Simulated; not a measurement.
**What other settings do to the phonons of TlH3 (model cell, started as ReO3 type)**

Aim: a phonon run on TlH3 (model cell, started as ReO3 type) at the usual settings, then tests of other inputs against it.

Program: an electronic-structure code. Level of theory: DFT PBEsol, scalar-relativistic, plane waves, PAW. Results are calculated unless marked as measured.

The structure was built from a prototype and need not be the compound's stable phase.

## 1. Set-up

Symmetry: Pm-3m, No. 221, cubic system. The conventional cell has a = 3.896 Å, b = 3.896 Å, c = 3.896 Å, α = 90.00°, β = 90.00°, γ = 90.00°. Nearest to Tl lie 6 H at 1.95 Å. H has 2 Tl at 1.95 Å nearest. Farther neighbours are not listed.

## 2. Zone-centre response

The cell comes from relaxations at this level that are not shown. The zone centre comes first: it holds the modes that light can see, as far as symmetry allows. No field response is asked, since the mesh shows no gap.

input.yaml

```yaml
crystal:
  lattice:
    - [3.8956913668, 0.0, 0.0]
    - [0.0, 3.8956913668, 0.0]
    - [0.0, 0.0, 3.8956913668]
  atoms:
    - { symbol: Tl, position: [0.0, 0.0, 0.0] }
    - { symbol: H, position: [0.5, 0.0, 0.0] }
    - { symbol: H, position: [0.0, 0.5, 0.0] }
    - { symbol: H, position: [0.0, 0.0, 0.5] }
kpoints:
  mp_grid: { grid: [12, 12, 12] }
hamiltonian:
  xc: pbesol
scf:
  occupations: { method: methfessel_paxton, width: 0.2 }
output:
  eigenvalues: true
phonons:
  method: dfpt
```

On the command line:

```bash
> dft run input.yaml --threads 4 --pin off --max-ram 7168MiB --backend cpu --events-out ev --progress --plain --runs-dir out
```

Numbers of over 12 decimals in the logs are rounded to 6 here.

Output:

```text
zone centre: on kpoints.mp_grid the ground state, and the responses unless they are solved on pairs of k-points, stand on 343 of the mesh's 1728 k-points, reduced under 8 symmetry operations, with k and −k counted as one. Each operation leaves every solved displacement unchanged or reverses it
Engine: dft, x86_64-unknown-linux-gnu
Pseudopotentials: kind: paw
Pseudopotential: Tl, paw, valence charge 13, recommended cutoff 420 eV (normal), Tl.paw
Pseudopotential: H, paw, valence charge 1, recommended cutoff 420 eV (normal), H.paw
Functional definition: PBEsol
  exchange = pbesol_x
  correlation = pbesol_c
Crystal: 4 atoms, lattice volume = 59.123 Å³
Basis set: ecut = 420 eV, 1189 PW (Γ), exchange–correlation on 54×54×54 points (8 copies of the dense FFT grid, shifted against one another)
Bands: 12, of which v1, the nominal top of the filled ones, is band 8 counted from 1 (7 counted from 0)
Symmetry: 48 space group operations
k-points: 343 of 1728 (irreducible under 8 space group operations)
Non-local potential: Tl, projectors of the file, l = 0: 2, l = 1: 2, l = 2: 2, l = 3: 1
Non-local potential: H, projectors of the file, l = 0: 2, l = 1: 1
PAW form: soft (Blöchl's): semilocal exchange-correlation on the pseudo side does not see the compensation charge
PAW frozen core: Tl, regenerated for the run's functional, and the local potential with it (the file was generated under x = pbe(κ = 0.804, μ = 0.219515), c = pbe(β = 0.066725))
PAW one-centre angular grid: Tl, 590 points (default); XC on 64 Gauss nodes
PAW one-centre angular grid: H, 110 points (default); XC on 64 Gauss nodes
Initial density: superposition of atomic densities (neutral atoms: chi_scale 0, normalization atom), corrected by the library's trained network
Initial wavefunctions: pseudopotential atomic-orbital guess
Functional: x = pbesol(κ = 0.804, μ = 0.123457), c = pbesol(β = 0.046)
SCF iter   1: F=—  HF=-11340.495847 eV  |F-HF|=—  |Δ(HF+E_count)|=         —  Δρ=6.64e-3  dr2=1.58e-2  ethr=1.77e-3  ⟨swp⟩=5.3  Hψ=24137  notcnv=0
preconditioner: auto → none  [metal: Δε(μ)=0.020 eV  Ē_g=14.115 eV  σ=0.200 eV  W_gap=0.09  n_scr=6 (ndim 8)  ℏωp=19.3 eV  f_vac=0.172  D(μ)=0.37/eV (n_scr^D=0)  sad-step TF]
SCF iter   2: F=—  HF=-11340.493245 eV  |F-HF|=—  |Δ(HF+E_count)|=   2.60e-3  S|Δr|=    0.00e0  Δρ=3.40e-3  dr2=4.19e-3  ethr=9.89e-5  ⟨swp⟩=1.1  Hψ=6921  notcnv=0
SCF iter   3: F=—  HF=-11340.492403 eV  |F-HF|=—  |Δ(HF+E_count)|=   8.42e-4  S|Δr|=    0.00e0  Δρ=4.20e-4  dr2=1.22e-4  ethr=2.62e-5  ⟨swp⟩=2.8  Hψ=6527  notcnv=0
SCF iter   4: F=—  HF=-11340.492365 eV  |F-HF|=—  |Δ(HF+E_count)|=   3.82e-5  S|Δr|=    0.00e0  Δρ=1.20e-4  dr2=6.22e-6  ethr=7.65e-7  ⟨swp⟩=2.7  Hψ=7703  notcnv=0
SCF iter   5: F=—  HF=-11340.492382 eV  |F-HF|=—  |Δ(HF+E_count)|=   1.73e-5  S|Δr|=    0.00e0  Δρ=3.54e-5  dr2=7.54e-7  ethr=3.89e-8  ⟨swp⟩=2.9  Hψ=6981  notcnv=0
SCF iter   6: F=—  HF=-11340.492382 eV  |F-HF|=—  |Δ(HF+E_count)|=   6.21e-7  S|Δr|=    0.00e0  Δρ=8.47e-6  dr2=4.09e-8  ethr=4.71e-9  ⟨swp⟩=2.2  Hψ=6639  notcnv=0
SCF iter   7: F=—  HF=-11340.492382 eV  |F-HF|=—  |Δ(HF+E_count)|=   3.76e-9  S|Δr|=    0.00e0  Δρ=4.41e-7  dr2=7.17e-11  ethr=2.56e-10  ⟨swp⟩=2.0  Hψ=6438  notcnv=0
SCF iter   8: F=-11340.492382 eV  HF=-11340.492382 eV  |F-HF|=5.46e-12  |Δ(HF+E_count)|=  7.46e-11  S|Δr|=    0.00e0  Δρ=3.32e-8  dr2=4.67e-13  ethr=1.00e-12  ⟨swp⟩=6.4  Hψ=18733  notcnv=0
SCF 1 converged in 8 iterations: F = -11340.492382 eV  dr2 = 4.67e-13
  greatest PAW one-centre occupation: 0.961 electrons in one spin orbital (limit 2), on the Tl atom at site 0 (counted from 0), in its partial waves of l = 2
DFPT response loops at Γ: preconditioner auto → none (partly filled bands, converged f_vac=0.170); β = 0.50; Broyden in place of MSR1
SCF converged after 8 iterations
Stability not checked: this state was not tested for a lower state beside it, because cold or Methfessel-Paxton smearing, or corrected tetrahedra, fill the levels in a way that the test cannot read (fill_not_monotonic; see scf.lower_state_search)
Free energy (F): -11340.492382 eV
Harris-Foulkes:  -11340.492382 eV  (|F-HF|=5.46e-12)
Internal energy: -11340.493624 eV  (E = F + TS)
E sigma→0 (E₀):  -11340.492693 eV
Entropy (-TS):   0.001242 eV (0.310 meV/atom)
Fermi energy:    3.367928 eV
--- Per-component energies (eV) ---
  E_band       = -87.733274
  E_kinetic    = 374.070391
  E_local      = -1350.131350  (includes V_loc(G=0)·N_el)
  E_nonlocal   = 322.557038
  E_hartree    = 510.185619
  E_xc         = -252.618546
  E_vxc        = -173.654928  (∫ρ·V_xc dr)
  E_paw        = -10022.377783  (= ΣΔE_a)
  E_vpaw       = -280.942439  (= ΣTr[D̂ρ^β])
  E_aug_tail   = -0.003222  (compensation charges beyond the density's cutoff)
  E_ewald      = -922.214036
  E_core_change = 0.038265  (= ΣΔE_core)
  E_smearing   = 0.001242  (= −TS)
  E_closure    = -0.000000  (closes the sum)
  Σ components = -11340.492382   (vs F -11340.492382, Δ=0.00e0)
--- Band table (eV; the first three rows and the last of 343) ---
  k-point 0: bands = [... 4 lower, -7.8271, -6.3569, 4.1519, 4.1519, 6.9637, 6.9637, 6.9637, 9.5266]
  k-point 1: bands = [... 4 lower, -7.8268, -6.2997, 3.5433, 4.1660, 7.0235, 7.0235, 7.1982, 10.0131]
  k-point 2: bands = [... 4 lower, -7.8260, -6.1244, 2.3162, 4.2046, 7.1945, 7.1945, 7.5262, 11.2362]
  k-point 342: bands = [... 4 lower, -7.9424, -1.0369, -0.6951, -0.6951, -0.6951, 9.0378, 9.0378, 9.0378]
--- Phonons (Γ-DFPT): 3 representative perturbations + reference, on 343 of 1728 k-points (Σ response iterations 10) ---
  k mesh reduced under 8 symmetry operations, with k and −k counted as one. Each operation leaves every solved displacement unchanged or reverses it
  ASR residual: 1.807e-5 → 0.000e0 eV/Å²; symmetrization residual: 6.391e-7 eV/Å²
  ASR residual per site (eV/Å²): 1.25e-6 1.81e-5 1.81e-5 1.81e-5
  Γ frequencies (cm⁻¹): 0.00 0.00 0.00 429.55 429.55 429.55 438.68 438.68 438.68 1441.56 1441.56 1441.56
  non-analytic LO–TO correction: not included (Born effective charges unavailable; polar crystals: no LO–TO splitting at Γ)
```

Wall time 10 s (4 threads of Intel Xeon 6975P-C (Granite Rapids), shared host); peak memory 0.98 GiB.

Numbers from this step:

```
volume per atom                                         : 14.78 Å³
gap on the k-mesh                                       : 0 eV
sum-rule residual before enforcement                    : 1.81e-5 eV/Å²
point group                                             : m-3m
highest optical mode at the zone centre (no LO-TO term) : 1442 cm⁻¹
lowest optical zone-centre mode                         : 429.6 cm⁻¹
```

Patterns of degenerate modes are one choice out of their space. The modes at Γ (shares of kinetic energy by element, %):

| mode | frequency (cm⁻¹) | symmetry | Tl % | H % |
| --- | --- | --- | --- | --- |
| 1 | 0.0 | acoustic | 99 | 1 |
| 2 | 0.0 | acoustic | 99 | 1 |
| 3 | 0.0 | acoustic | 99 | 1 |
| 4 | 429.6 | T1u | 1 | 99 |
| 5 | 429.6 | T1u | 1 | 99 |
| 6 | 429.6 | T1u | 1 | 99 |
| 7 | 438.7 | T2u | 0 | 100 |
| 8 | 438.7 | T2u | 0 | 100 |
| 9 | 438.7 | T2u | 0 | 100 |
| 10 | 1441.6 | T1u | 0 | 100 |
| 11 | 1441.6 | T1u | 0 | 100 |
| 12 | 1441.6 | T1u | 0 | 100 |

Displacements in mode 5 (429.6 cm⁻¹), the largest set to 1:
```
Tl1 -0.01  0.00  0.00
H2   0.32  0.00  0.00
H3   1.00  0.00  0.00
H4   1.00  0.00  0.00
```

Displacements in mode 12 (1441.6 cm⁻¹), the largest set to 1:
```
Tl1  0.00  0.00  0.00
H2   1.00  0.00  0.00
H3  -0.16  0.00  0.00
H4  -0.16  0.00  0.00
```

Before it was imposed, the acoustic sum rule was missed by 1.8e-5 eV/Å². Small misses are needed for a sound result but don't prove that mesh and cutoff are converged. The lowest optical mode is real, 430 cm⁻¹.

## 3. Response at finite wavevector

Stability and thermal properties need the whole zone. Linear response on a 4×4×4 q mesh gives force constants as far as a supercell of that size would.

Edit input.yaml of step 2 so:

```diff
@@ -20 +20,8 @@
   method: dfpt
+  qmesh: [4, 4, 4]
+  temperatures: { t_max: 1000, t_step: 50 }
+  qpath:
+    path:
+      - [[0.0, 0.0, 0.0], [0.0, 0.5, 0.0], [0.5, 0.5, 0.0], [0.0, 0.0, 0.0], [0.5, 0.5, 0.5], [0.0, 0.5, 0.0]]
+      - [[0.5, 0.5, 0.5], [0.5, 0.5, 0.0]]
+    npoints: 10
```

Output:

```text
[...]
Crystal: 4 atoms, lattice volume = 59.123 Å³
Basis set: ecut = 420 eV, 1189 PW (Γ), exchange–correlation on 54×54×54 points (8 copies of the dense FFT grid, shifted against one another)
Bands: 12, of which v1, the nominal top of the filled ones, is band 8 counted from 1 (7 counted from 0)
Symmetry: 48 space group operations
k-points: 84 of 1728
[...]
SCF iter   1: F=—  HF=-11340.495791 eV  |F-HF|=—  |Δ(HF+E_count)|=         —  Δρ=6.64e-3  dr2=1.58e-2  ethr=1.77e-3  ⟨swp⟩=5.3  Hψ=5942  notcnv=0
[...]
SCF iter   8: F=-11340.492382 eV  HF=-11340.492382 eV  |F-HF|=3.64e-12  |Δ(HF+E_count)|=  3.46e-11  S|Δr|=    0.00e0  Δρ=3.69e-8  dr2=6.63e-13  ethr=1.00e-12  ⟨swp⟩=6.2  Hψ=4391  notcnv=0
SCF 1 converged in 8 iterations: F = -11340.492382 eV  dr2 = 6.63e-13
[...]
iter 1 solved again at ethr=8.56e-8 eV; its pass at ethr=3.10e-3 eV (dr2=1.37e-5 eV) is discarded
SCF iter   1: F=—  HF=-11340.492381 eV  |F-HF|=—  |Δ(HF+E_count)|=         —  Δρ=2.86e-7  dr2=3.17e-11  ethr=8.56e-8  ⟨swp⟩=3.4  Hψ=9031  notcnv=0
eigensolver tolerance schedule: the retry pair's looser diagonalisation over-reported the residual by 432445.09 of it (diagonalisation noise at an unbounded share of the residual, at the tolerance the schedule requests for it); recorded, not acted on — ethr = c·dr2/N_el stays at c = 1.0e-1
[...]
SCF iter   2: F=—  HF=-11340.492382 eV  |F-HF|=—  |Δ(HF+E_count)|=   1.28e-6  S|Δr|=    0.00e0  Δρ=1.82e-7  dr2=1.96e-11  ethr=1.00e-12  ⟨swp⟩=4.1  Hψ=2399  notcnv=0
SCF iter   3: F=-11340.492382 eV  HF=-11340.492382 eV  |F-HF|=1.82e-12  |Δ(HF+E_count)|=  3.64e-12  S|Δr|=    0.00e0  Δρ=1.01e-7  dr2=4.93e-12  ethr=1.00e-12  ⟨swp⟩=1.8  Hψ=3044  notcnv=0
SCF 2 converged in 3 iterations: F = -11340.492382 eV  dr2 = 4.93e-12
phonons: the bands overlap, so this run is a metal and interpolates without the dipole-dipole term. If the crystal is really an insulator or semiconductor, its LO-TO splitting is missing
NSCF: frozen V_eff on 84 k-points
WARN: eigensolver did not converge in 7 slots of this pass, the one above among them; of largest residual over every band (k=47): 1 band(s) unlocked (lowest unlocked band 11, counted from 0; max residual 1.30e-4 eV among the unlocked bands, 1.30e-4 eV over every band); of lowest unlocked band (k=17): band 11
[...]
DFPT response loops at q = (0, 0, 0) (fractional): preconditioner auto → none (partly filled bands, converged f_vac=0.170); β = 0.50; Broyden in place of MSR1
[...]
SCF converged after 8 iterations
[...]
Free energy (F): -11340.492382 eV
[...]
Internal energy: -11340.493624 eV  (E = F + TS)
E sigma→0 (E₀):  -11340.492693 eV
Entropy (-TS):   0.001242 eV (0.310 meV/atom)
Fermi energy:    3.367928 eV
[...]
--- Band table (eV; the first three rows and the last of 84) ---
  k-point 0: bands = [... 4 lower, -7.8271, -6.3569, 4.1519, 4.1519, 6.9637, 6.9637, 6.9637, 9.5266]
  k-point 1: bands = [... 4 lower, -7.8268, -6.2997, 3.5433, 4.1660, 7.0235, 7.0235, 7.1982, 10.0131]
  k-point 2: bands = [... 4 lower, -7.8260, -6.1244, 2.3162, 4.2046, 7.1945, 7.1945, 7.5262, 11.2362]
  k-point 83: bands = [... 4 lower, -7.9424, -1.0369, -0.6951, -0.6951, -0.6951, 9.0378, 9.0378, 9.0378]
--- Phonons (Γ-DFPT): 3 representative perturbations + reference (Σ response iterations 11) ---
  ASR residual: 3.514e-5 → 0.000e0 eV/Å²; symmetrization residual: 7.819e-7 eV/Å²
  ASR residual per site (eV/Å²): 3.51e-5 1.93e-5 1.93e-5 1.93e-5
[...]
--- Phonons (arbitrary-q DFPT): 10 irreducible q on the 4×4×4 mesh ---
  q = [0.0000, 0.0000, 0.0000] (star 1, of the zone-centre solve; hermiticity 2.13e-7, symmetrization 4.96e-13): -0.00 -0.00 0.00 429.55 429.55 429.55 438.68 438.68 438.68 1441.56 1441.56 1441.56
  q = [0.0000, 0.0000, 0.2500] (star 6, 7 solved perturbations in 3612 linear systems a pass and spin channel, the states on 588 of 1728 k-point pairs; hermiticity 2.20e-7, symmetrization 1.25e-13): 22.36 22.36 81.15 324.16 428.95 437.54 437.54 477.63 477.63 1186.09 1431.01 1431.01
[...]
q = [0.0000, 0.2500, -0.5000] (star 12, 12 solved perturbations on 588 of 1728 k-point pairs; hermiticity 1.22e-7, symmetrization 3.24e-14): 35.33 87.11 119.70 351.03 381.10 487.42 518.08 539.53 630.99 896.97 1188.64 1410.01
[...]
sum rule: each row above includes the acoustic sum rule's correction from the zone centre's row sums; it moved no ω² by more than (2.28 cm⁻¹)²
  mesh force constants: q→R imaginary residual 1.08e-48; ASR residual 3.514e-5 → 0.000e0 eV/Å²; symmetrization residual 4.441e-15 eV/Å²
  interpolated dispersion: 62 rows × 12 modes
  density of states and harmonic sums: on the 16×16×16 q-mesh, interpolated from the force constants of a 4×4×4 supercell (no non-analytic term)
  largest difference from the sums on the solved wave vectors: F 4.68e-3 eV, S 8.66e-6 and C_V 3.96e-6 eV/K
  zero-point energy: 0.407337 eV/cell   skipped modes (ω ≤ 0): 3   left out of the sums: 6.10e-5 of the cell's modes: C_V's classical limit lies that fraction below 3 k_B per atom; for a crystal, a wire or a layer, F and S can be off by more, and a phonons.interpolated_qmesh denser along its periods is the remedy for the sampling
```

The job ended after 4.2 min (4 threads; peak memory 2.6 GiB; 16 min of CPU time).

Numbers from this step:

```yaml
sum_rule_residual_before_enforcement: 3.51e-5 eV/Å²
lowest_frequency_on_the_path: 0 cm⁻¹
highest_frequency_on_the_path_or_at_a_solved_wavevector: 1442 cm⁻¹
mean_frequency: 547.6 cm⁻¹
debye_temperature_second_moment: 1277 K
logarithmic_mean_frequency: 362.7 cm⁻¹
lowest_mode_on_the_q_mesh_acoustic_modes_at_gamma_apart: 22.36 cm⁻¹
zero_point_energy_per_atom: 101.8 meV
heat_capacity_at_300_k: 15.31 J/(mol atoms K)
vibrational_entropy_at_300_k: 18.23 J/(mol atoms K)
edges_of_the_widest_gap_between_branches_on_path_and_mesh: 637.2, 873.3 cm⁻¹
```

Frequencies (cm⁻¹) solved at each irreducible wavevector; negative means imaginary. Frequencies by wavevector, by row:

```
q in reciprocal lattice units  star  mode 1  mode 2  mode 3  mode 4  mode 10  mode 11  mode 12
                        0 0 0     1       0       0       0   429.6     1442     1442     1442
                     0 0 0.25     6    22.4    22.4    81.2   324.2     1186     1431     1431
                     0 0 -0.5     3    29.2    29.2   120.3   441.6    968.2     1421     1421
                  0 0.25 0.25    12    30.7    78.3    89.4   291.4     1135     1248     1420
                  0 0.25 -0.5    12    35.3    87.1   119.7     351      897     1189     1410
                  0 -0.5 -0.5     3    38.7   119.6   119.6     251    919.2     1094     1399
               0.25 0.25 0.25     8    82.1    82.1    93.5   283.9     1114     1114     1302
               0.25 0.25 -0.5    12    85.6    90.8   119.3     307      874     1070     1259
               0.25 -0.5 -0.5     6    89.5   119.8   119.8   250.9    923.3    933.9     1258
               -0.5 -0.5 -0.5     1   123.3   123.3   123.3     251      914      914     1277
```

Symmetry leaves 10 wavevectors to solve. The lowest mode among them, the acoustic zeros apart, lies at q = (0, 0, 0.25) and is real, 22.4 cm⁻¹.

## 4. Test: a supercell key

The change under test: a supercell key. Against the base run the input also has no q mesh and a cap on SCF iterations.

input.yaml, the sections that differ from step 3:

```yaml
scf:
  occupations: { method: methfessel_paxton, width: 0.2 }
  max_iter: 60
phonons:
  method: dfpt
  supercell: [2, 2, 2]
# crystal, kpoints, hamiltonian, output: as in step 3
```

Output:

```text
Error: invalid value for `phonons.supercell`: set with method: dfpt — a finite-displacement knob: the key is read under method: fd alone, which displaces atoms in that supercell; dfpt displaces nothing. How far the force constants reach is set under fd by supercell's repeats or qmesh's divisions, and under dfpt by the divisions of qmesh, the mesh of wave vectors that it solves, the costly one; without qmesh dfpt forms no density of states and no thermodynamic sums. Remove supercell
```

Elapsed: 0.02 s, on 4 threads; peak memory 0.042 GiB.

The input was rejected at the start.

The program's message: “Error: invalid value for `phonons.supercell`: set with method: dfpt — a finite-displacement knob: the key is read under method: fd alone, which displaces atoms in that supercell; dfpt displaces nothin …”

The fault put into the input: a supercell asked of linear response.

(Continued in part 2 of 2.)

[Logs are printed without paths, hosts, clocks, repeated set-up lines and the standing remarks that a program may print on its own settings, such as how far it seeks lower states.]

[Hosts, paths, dates, database ids (printed as entryN), source tags and the programs' standing remarks are cut or masked in the printed files.]
